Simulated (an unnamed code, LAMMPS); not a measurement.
# A vacancy of Ga at several sites of amorphous 32Ga2O3-68GeO2 (mol %) (69 atoms), part 2 of 3

Aim: make a vacancy of Ga at several sites of amorphous 32Ga2O3-68GeO2 (mol %) (69 atoms), relax each, and compare their energies.

unnamed code; Kohn-Sham DFT, LDA, PAW (set soft_1), plane waves.

The cell: 12 Ga, 13 Ge and 44 O. The quench rate of 20 K/ps is many orders above laboratory rates. The starting topology of bonds comes from the classical model. Only the Γ point is sampled, in a cell whose shortest periodic width is 10 Å.

So far. Step 2 (Single point at the start): The r.m.s. force at the start is 0.75 eV/Å. Step 3 (Relaxation): The relaxation converged after 20 steps, 5.39 eV below its start, with a largest force component of 0.028 eV/Å.

### 4. Single point at the relaxed geometry

The electronic structure is read at the final geometry, in a run of its own.

input.yaml

```yaml
crystal:
  lattice:
    - [10.3277, 0.0, 0.0]
    - [0.0, 10.3277, 0.0]
    - [0.0, 0.0, 10.3277]
  atoms:
    - { symbol: Ga, position: [0.30263, 0.84379, 0.87797] }
    - { symbol: Ga, position: [0.30126, 0.70044, 0.16009] }
    - { symbol: Ga, position: [0.37814, 0.11323, 0.08965] }
    - { symbol: Ga, position: [0.11358, 0.63396, 0.90492] }
    - { symbol: Ga, position: [0.33994, 0.89529, 0.6255] }
    - { symbol: Ga, position: [0.54469, 0.86209, 0.07305] }
    [... 57 atom lines left out ...]
    - { symbol: O, position: [0.24461, 0.95607, 0.75802] }
    - { symbol: O, position: [0.47628, 0.45222, 0.94214] }
    - { symbol: O, position: [0.31284, 0.24032, 0.9902] }
    - { symbol: O, position: [0.45191, 0.63483, 0.31869] }
    - { symbol: O, position: [0.73956, 0.65834, 0.31544] }
    - { symbol: O, position: [0.58182, 0.73783, 0.52838] }
kpoints:
  mp_grid: { grid: [1, 1, 1] }
hamiltonian:
  xc: lda
  pseudopotentials: { kind: paw, paw: { folder: soft_1 }, xc_functional: pbe }
scf:
  occupations: { method: fixed }
output:
  forces: true
  stress: true
  populations: intrinsic
  dos:
    method: { smearing: { sigma: 0.1 } }
    de: 0.1
    projected: { site_lists: { Ga: [Ga], Ge: [Ge], O: [O] } }
  eigenvalues: true
  write_density: true
  write_potential: true
  volumetric_format: npy
  elf: true
```

Started as:

```bash
dft run input.yaml --threads 4 --pin off --max-ram 8192MiB --backend cpu --events-out ev --progress --plain --runs-dir out
```

Numbers of over 12 decimals in the logs are rounded to 6 here.

The program printed:

```text
[...]
Crystal: 69 atoms, lattice volume = 1101.567 Å³
Basis set: ecut = 420 eV, 21559 PW (Γ)
Bands: 370, of which v1, the nominal top of the filled ones, is band 301 counted from 1 (300 counted from 0)
Symmetry: 1 space group operations
[...]
k-points: 1
[...]
SCF iter   1: F=—  HF=-123739.154199 eV  |F-HF|=—  |Δ(HF+E_count)|=         —  Δρ=9.06e-2  dr2=6.03e1  ethr=3.10e-3  ⟨swp⟩=5.0  Hψ=1264  notcnv=0  defer=67
[...]
SCF iter  15: F=-123717.275190 eV  HF=-123717.275190 eV  |F-HF|=1.23e-7  |Δ(HF+E_count)|=   2.18e-7  Δρ=1.06e-6  dr2=2.21e-8  ethr=1.66e-11  ⟨swp⟩=18.0  Hψ=3186  notcnv=0
SCF 1 converged in 15 iterations: F = -123717.275190 eV  dr2 = 2.21e-8
[...]
SCF converged after 15 iterations
Free energy (F): -123717.275190 eV
[...]
Internal energy: -123717.275190 eV  (E = F + TS)
E sigma→0 (E₀):  -123717.275190 eV
Fermi energy:    3.152886 eV
[...]
--- Forces (eV/Å), atoms counted from 1 ---
  atom   1  Ga     0.00655249    -0.00837466    -0.00760575
  atom   2  Ga     0.00479736    -0.01235546     0.00226585
  atom   3  Ga    -0.00251494    -0.00000146    -0.00579150
  atom   4  Ga     0.00113553     0.00889798     0.00192154
  atom   5  Ga    -0.00705476     0.00113741     0.00524240
  atom   6  Ga     0.02002719    -0.00827042    -0.00412585
  atom   7  Ga    -0.00726995    -0.00156098    -0.00399600
  atom   8  Ga    -0.00032526    -0.00286486     0.00588358
  atom   9  Ga     0.00617920     0.01508464     0.00418270
  atom  10  Ga    -0.00671888     0.00906584    -0.00515747
  atom  11  Ga     0.00564929    -0.00475268     0.00138021
  atom  12  Ga     0.00657707     0.00003595     0.00704878
  atom  13  Ge    -0.00399093     0.00046963     0.00594320
  atom  14  Ge     0.01312903    -0.00071040    -0.01146802
[...]
atom  68  O      0.01042031     0.00534972    -0.00390907
  atom  69  O      0.00250644    -0.00246133     0.02633387
  max |Σ_I F_I| component: 8.86e-5 eV/Å
--- Stress (GPa, compression-positive) ---
       -7.272749      -0.948818       0.581186
       -0.948818      -5.263798       1.139114
        0.581186       1.139114      -4.848208
  P = ⅓ Tr σ = -5.7949 GPa (-57.949 kbar)
--- Band table (eV) ---
[...]
--- intrinsic populations: 69 sites ---
  site symbol       q [e]
     0     Ga     12.0027
     1     Ga     11.9605
     2     Ga     11.9313
[...]
68      O      6.7217
  spilling = 0.000000 (of n_electrons = 602.000000)
```

Run time: 22 s. Hardware: 4 threads of Arm Neoverse V1, shared host; peak memory 1.5 GiB.

Read from the output:

* free energy: -123717.2752 eV
* free energy per atom: -1793.0040 eV/atom
* SCF cycles: 15
* pressure: -5.795 GPa
* r.m.s. force component: 0.00706 eV/Å
* longest force: 0.03106 eV/Å
* Fermi energy: 3.153 eV
* gap (highest filled to lowest empty level): 1.242 eV

### 5. Vacancy of Ga, site Ga5

The site has 4 bonded neighbours (O4) at 1.85 Å on average, by cutoffs that count no bonds between two metal atoms or like ions. The change is made in the relaxed cell and the atoms are relaxed again, with spin allowed.

input.yaml

```yaml
crystal:
  lattice:
    - [10.3277, 0.0, 0.0]
    - [0.0, 10.3277, 0.0]
    - [0.0, 0.0, 10.3277]
  atoms:
    [... atom lines 1 to 1 left out ...]
    - { symbol: Ga, position: [0.30126, 0.70044, 0.16009] }
    - { symbol: Ga, position: [0.37814, 0.11323, 0.08965] }
    - { symbol: Ga, position: [0.11358, 0.63396, 0.90492] }
    - { symbol: Ga, position: [0.54469, 0.86209, 0.07305] }
    - { symbol: Ga, position: [0.24739, 0.95591, 0.37244] }
    - { symbol: Ga, position: [0.84926, 0.45736, 0.05034] }
    - { symbol: Ga, position: [0.11154, 0.42963, 0.14757] }
    [... atom lines 9 to 68 left out ...]
magnetization:
  spin_polarized: true
kpoints:
  mp_grid: { grid: [1, 1, 1] }
hamiltonian:
  xc: lda
  pseudopotentials: { kind: paw, paw: { folder: soft_1 }, xc_functional: pbe }
scf:
  occupations: { method: fermi_dirac, width: 0.025 }
  lower_state_search: "off"
output:
  forces: true
  eigenvalues: true
relax:
  f_tol: 0.05
  max_steps: 90
```

The program printed:

```text
[...]
Crystal: 68 atoms, lattice volume = 1101.567 Å³
Basis set: ecut = 420 eV, 21559 PW (Γ)
Bands: 364, of which v1, the nominal top of the filled ones, is band 295 counted from 1 (294 counted from 0)
Symmetry: 1 space group operations
[...]
k-points: 1
[...]
Starting moments: Σ|m| = 2.4 μB on 4 of 68 sites
[...]
SCF iter   1: F=—  HF=-120023.052507 eV  |F-HF|=—  |Δ(HF+E_count)|=         —  Δρ=5.16e-2 (↑4.87e-2 ↓5.16e-2)  dr2=9.21e1  dr2_m=8.37e-1  M=1.001 μB ∫|m|=1.535 μB  β_m=0.30  ethr=3.10e-3  ⟨swp⟩=6.0  Hψ=2956  notcnv=0
[...]
spin=Collinear: Resta preconditioning applied to the charge; magnetization (m = ρ↑ − ρ↓) channel mixes plain (no charge-response kernel on spin).
SCF iter   2: F=—  HF=-120014.001277 eV  |F-HF|=—  |Δ(HF+E_count)|=    9.05e0  Δρ=4.53e-2 (↑3.24e-2 ↓4.53e-2)  dr2=5.86e1  dr2_m=1.61e0  M=3.000 μB ∫|m|=3.156 μB  β_m=0.30  ethr=3.10e-3  ⟨swp⟩=3.0  Hψ=1324  notcnv=0  defer=118
[...]
SCF iter  11: F=—  HF=-120000.026101 eV  |F-HF|=—  |Δ(HF+E_count)|=   6.14e-2  Δρ=7.44e-3 (↑1.77e-3 ↓7.44e-3)  dr2=6.38e-1  dr2_m=1.95e-1  M=3.000 μB ∫|m|=3.187 μB  β_m=0.30  ethr=5.24e-4  ⟨swp⟩=2.0  Hψ=922  notcnv=0  defer=118
[...]
spin-set hold released at iteration 11 (site moments contracting): the magnetisation degrees of freedom join the quasi-Newton model from the next iteration; the mixer history was flushed
SCF iter  12: F=—  HF=-120000.320992 eV  |F-HF|=—  |Δ(HF+E_count)|=   2.95e-1  Δρ=2.35e-2 (↑2.70e-3 ↓2.35e-2)  dr2=1.15e1  dr2_m=1.15e0  M=3.000 μB ∫|m|=3.232 μB  β_m=0.12  ethr=1.08e-4  ⟨swp⟩=3.0  Hψ=1041  notcnv=0  defer=118  recentre
[...]
SCF iter  25: F=-120000.036782 eV  HF=-120000.036797 eV  |F-HF|=1.46e-5  |Δ(HF+E_count)|=   9.97e-6  Δρ=3.76e-5 (↑7.81e-6 ↓3.76e-5)  dr2=2.78e-5  dr2_m=3.46e-6  M=3.000 μB ∫|m|=3.206 μB  ethr=1.06e-8  ⟨swp⟩=10.0  Hψ=3691  notcnv=0
SCF 1 converged in 25 iterations: F = -120000.036782 eV  dr2 = 2.78e-5
[...]
relax step   1: F+E_penalty+E_count = -120000.03678196 eV  Δ(F+E_penalty+E_count) = +0.000e0 eV  max|allowed force component| = 1.549e0 eV/Å  Δτ_max = 0.0000 Å  (25 SCF iters, dr2 threshold 6.25e-5 eV, accepted)
[... from here on, the SCF cycles and remarks between the steps are left out ...]
relax step   2: F+E_penalty+E_count = -120000.63110292 eV  Δ(F+E_penalty+E_count) = -5.943e-1 eV  max|allowed force component| = 1.399e0 eV/Å  Δτ_max = 0.1964 Å  (12 SCF iters, dr2 threshold 1.00e-4 eV, accepted)
relax step   3: F+E_penalty+E_count = -120001.10104394 eV  Δ(F+E_penalty+E_count) = -4.699e-1 eV  max|allowed force component| = 1.333e0 eV/Å  Δτ_max = 0.1948 Å  (12 SCF iters, dr2 threshold 1.00e-4 eV, accepted)
relax step   4: F+E_penalty+E_count = -120001.32953057 eV  Δ(F+E_penalty+E_count) = -2.285e-1 eV  max|allowed force component| = 5.238e-1 eV/Å  Δτ_max = 0.2000 Å  (13 SCF iters, dr2 threshold 1.00e-4 eV, accepted)
relax step   5: F+E_penalty+E_count = -120001.44355893 eV  Δ(F+E_penalty+E_count) = -1.140e-1 eV  max|allowed force component| = 5.893e-1 eV/Å  Δτ_max = 0.1988 Å  (10 SCF iters, dr2 threshold 4.23e-5 eV, accepted)
relax step   6: F+E_penalty+E_count = -120001.60326153 eV  Δ(F+E_penalty+E_count) = -1.597e-1 eV  max|allowed force component| = 3.076e-1 eV/Å  Δτ_max = 0.2000 Å  (11 SCF iters, dr2 threshold 5.36e-5 eV, accepted)
relax step   7: F+E_penalty+E_count = -120001.64223048 eV  Δ(F+E_penalty+E_count) = -3.897e-2 eV  max|allowed force component| = 4.017e-1 eV/Å  Δτ_max = 0.1227 Å  (11 SCF iters, dr2 threshold 2.58e-5 eV, accepted)
relax step   8: F+E_penalty+E_count = -120001.67645619 eV  Δ(F+E_penalty+E_count) = -3.423e-2 eV  max|allowed force component| = 1.523e-1 eV/Å  Δτ_max = 0.0683 Å  (9 SCF iters, dr2 threshold 4.40e-5 eV, accepted)
relax step   9: F+E_penalty+E_count = -120001.69264527 eV  Δ(F+E_penalty+E_count) = -1.619e-2 eV  max|allowed force component| = 1.511e-1 eV/Å  Δτ_max = 0.0449 Å  (9 SCF iters, dr2 threshold 3.33e-6 eV, accepted)
relax step  10: F+E_penalty+E_count = -120001.55254450 eV  Δ(F+E_penalty+E_count) = +1.401e-1 eV  max|allowed force component| = 4.854e-1 eV/Å  Δτ_max = 0.2000 Å  (11 SCF iters, dr2 threshold 3.28e-6 eV, rejected (line search))
relax step  11: F+E_penalty+E_count = -120001.71175801 eV  Δ(F+E_penalty+E_count) = -1.911e-2 eV  max|allowed force component| = 5.168e-2 eV/Å  Δτ_max = 0.0483 Å  (13 SCF iters, accepted)
relax step  12: F+E_penalty+E_count = -120001.69947471 eV  Δ(F+E_penalty+E_count) = +1.228e-2 eV  max|allowed force component| = 1.681e-1 eV/Å  Δτ_max = 0.1000 Å  (12 SCF iters, rejected (line search))
relax step  13: F+E_penalty+E_count = -120001.71595532 eV  Δ(F+E_penalty+E_count) = -4.197e-3 eV  max|allowed force component| = 5.224e-2 eV/Å  Δτ_max = 0.0352 Å  (12 SCF iters, accepted)
relax step  14: F+E_penalty+E_count = -120001.71629406 eV  Δ(F+E_penalty+E_count) = -3.387e-4 eV  max|allowed force component| = 4.967e-2 eV/Å  Δτ_max = 0.0101 Å  (9 SCF iters, accepted)
SCF converged after 9 iterations
Magnetization: 2.9996 μB (295.9998 up, 293.0002 down)
Absolute magnetization: 3.2468 μB (∫|ρ↑−ρ↓|, with the PAW one-centre terms)
[...]
Per-site moments (μB) at R_I (Å): [(-0.00247136, 0.742954), (-0.000119848, 0.770545), (0.00159807, 0.737730), (-2.639964171212496e-5, 0.747225), (-0.000144524, [...]
Free energy (F): -120001.716294 eV
[...]
Internal energy: -120001.715757 eV  (E = F + TS)
E sigma→0 (E₀):  -120001.716025 eV
Entropy (-TS):   -0.000537 eV (-0.008 meV/atom)
Fermi energy:    2.502595 eV
[...]
--- Forces (eV/Å), atoms counted from 1 ---
  atom   1  Ga    -0.00338073     0.01928406     0.00817512
  atom   2  Ga    -0.00814996     0.00178599     0.00698994
  atom   3  Ga    -0.00767304    -0.00783299     0.01312030
  atom   4  Ga    -0.00889560    -0.00272961     0.01202877
  atom   5  Ga     0.00554598     0.01488821    -0.00078858
  atom   6  Ga     0.00800171    -0.00144373    -0.00340123
  atom   7  Ga    -0.00394866    -0.00406983    -0.00425811
  atom   8  Ga     0.00279552    -0.00365554     0.00470675
  atom   9  Ga     0.00320066     0.00455376    -0.00437883
  atom  10  Ga    -0.00115266    -0.00060494    -0.00301745
  atom  11  Ga     0.00517834     0.01156657    -0.01057918
  atom  12  Ge    -0.00431530     0.01248307    -0.00726357
  atom  13  Ge     0.00266416     0.00866212    -0.01115247
  atom  14  Ge     0.00622769    -0.01059596    -0.00134066
[...]
atom  67  O      0.00087678     0.00104749    -0.00313625
  atom  68  O      0.00658630    -0.00102280    -0.00088241
  max |Σ_I F_I| component: 1.17e-4 eV/Å
--- Band table (eV) ---
[...]
--- Relaxed structure (14 steps of the walk, 12 accepted, 0 SCFs on fresh bases) ---
  F+E_penalty+E_count = -120001.71629406 eV   max|allowed force component| = 4.967e-2 eV/Å
  atoms:
    - { symbol: Ga, position: [0.327687, 0.861674, 0.824101] }
    - { symbol: Ga, position: [0.301150, 0.696414, 0.172447] }
    - { symbol: Ga, position: [0.377725, 0.115593, 0.078175] }
    - { symbol: Ga, position: [0.108018, 0.651049, 0.920625] }
[...]
- { symbol: O, position: [0.579723, 0.749829, 0.527507] }
```

Run time: 6.9 min. Hardware: 4 threads; peak memory 2.4 GiB; 27 min of CPU time.

The relaxation converged after 14 steps, 1.68 eV below its start, with a largest force component of 0.050 eV/Å.

The surroundings of the place of the removed atom, after relaxation: 11 atoms, nearest first, with positions taken from that point. Atoms keep their numbers of the cell before the removal, where the removed atom was number 5.

```
atom      x      y      z  distance (Å)  bonds  moment (μB)
 O64  -1.00   0.64   0.64          1.35      1         1.13
 O57  -1.17  -1.04  -0.89          1.80      2         0.26
 O52   1.46  -0.07   1.21          1.90      2         0.13
 Ga1  -0.13  -0.35   2.05          2.08      4         0.00
 O61   0.65   1.16  -1.77          2.22      2         0.39
 Ga7  -0.93   0.37  -2.16          2.38      4         0.00
 O29  -1.11  -1.85   1.96          2.92      2         0.03
Ge25   2.76  -1.08   0.69          3.04      4         0.00
 O69   2.48  -1.50  -1.01          3.07      2         0.00
Ge18  -2.54  -2.13  -0.82          3.42      4         0.00
 O27  -2.44   1.38  -2.11          3.50      2         0.00
```

The column of bonds counts only the pairs O-Ge within 2.23 Å, O-Ga within 2.27 Å; other neighbours, such as metal atoms beside each other in a compound, aren't counted, and periodic images can show an atom twice.

The largest move is 0.73 Å, by O64.

### 6. Vacancy of Ga, site Ga2

The site has 5 bonded neighbours (O5) at 2.01 Å on average. 

Input and log are left out; they have the form of those shown for this kind of step.

It took 12 min on 4 threads of Arm Neoverse V1, shared host; peak memory 2.5 GiB; 46 min of CPU time.

The relaxation converged after 24 steps, 3.35 eV below its start, with a largest force component of 0.033 eV/Å.

### 7. Vacancy of Ga, site Ga7

The site has 5 bonded neighbours (O5) at 1.94 Å on average. 

Input and log are left out; they have the form of those shown for this kind of step.

The job ended after 12 min (4 threads of Arm Neoverse V1, shared host; peak memory 2.4 GiB; 48 min of CPU time).

The relaxation converged after 22 steps, 2.43 eV below its start, with a largest force component of 0.027 eV/Å.

The surroundings of the place of the removed atom, after relaxation: 13 atoms, nearest first, with positions taken from that point. Atoms keep their numbers of the cell before the removal, where the removed atom was number 7.

```
atom      x      y      z  distance (Å)  bonds  moment (μB)
 O27  -1.36   0.44   0.98          1.73      2         0.00
 Ga5   0.11  -0.39   1.70          1.75      4         0.00
 O30  -0.29  -1.45  -1.09          1.83      2         0.29
 O61   1.75   0.11   1.24          2.14      2         0.11
 O63   1.59   1.50  -1.34          2.56      2         0.45
 O57  -0.10  -2.22   1.52          2.69      2         0.12
Ga11   2.68   0.58  -0.18          2.75      4         0.00
Ga10  -1.59  -0.76  -2.22          2.84      4         0.00
 O47  -1.46   0.95  -2.77          3.27      2         0.01
Ge21  -2.23   1.57   1.95          3.35      4         0.00
 O45   3.06  -1.05  -1.16          3.43      3         0.00
 Ga2   0.62  -2.69  -2.11          3.47      5         0.00
 O64  -0.11  -0.11   3.56          3.57      2         0.43
```

The column of bonds counts only the pairs O-Ge within 2.23 Å, O-Ga within 2.50 Å; other neighbours, such as metal atoms beside each other in a compound, aren't counted, and periodic images can show an atom twice.

The largest move is 1.26 Å, by Ga5.

### 8. Vacancy of Ga, site Ga3

The site has 4 bonded neighbours (O4) at 1.87 Å on average. 

Input and log are left out; they have the form of those shown for this kind of step.

Wall time 13 min (4 threads of Arm Neoverse V1, shared host); peak memory 2.5 GiB.

The relaxation converged after 24 steps, 2.53 eV below its start, with a largest force component of 0.047 eV/Å.

The surroundings of the place of the removed atom, after relaxation: 12 atoms, nearest first, with positions taken from that point. Atoms keep their numbers of the cell before the removal, where the removed atom was number 3.

```
atom      x      y      z  distance (Å)  bonds  moment (μB)
 O46   0.26  -1.65  -0.79          1.85      2         0.01
 O44   1.97   0.47   0.94          2.23      2         0.02
 O66  -0.99   1.96  -1.22          2.51      2         0.01
Ga11   1.64  -0.59   2.37          2.95      4         0.00
 Ga6   1.62  -2.57  -0.10          3.04      4         0.00
 O40  -2.25   1.59   1.47          3.12      2         0.02
 O63  -0.04  -0.59   3.09          3.14      2         0.51
 O47  -3.19  -0.72  -0.01          3.27      2         0.00
 Ga1  -0.64  -2.52  -2.04          3.30      5         0.00
 O45   1.63  -2.38   1.74          3.37      3         0.00
 Ga9  -2.06   2.77   0.02          3.45      5         0.00
Ge20   2.58   2.07   1.17          3.51      4         0.00
```

The column of bonds counts only the pairs O-Ge within 2.27 Å, O-Ga within 2.50 Å; other neighbours, such as metal atoms beside each other in a compound, aren't counted, and periodic images can show an atom twice.

The largest move is 1.36 Å, by O63.

(Part 2 of 3 ends here.)

[Logs are printed without paths, hosts, clocks, repeated set-up lines and the standing remarks that a program may print on its own settings, such as how far it seeks lower states.]

[Hosts, paths, dates, database ids (printed as entryN), source tags and the programs' standing remarks are cut or masked in the printed files.]
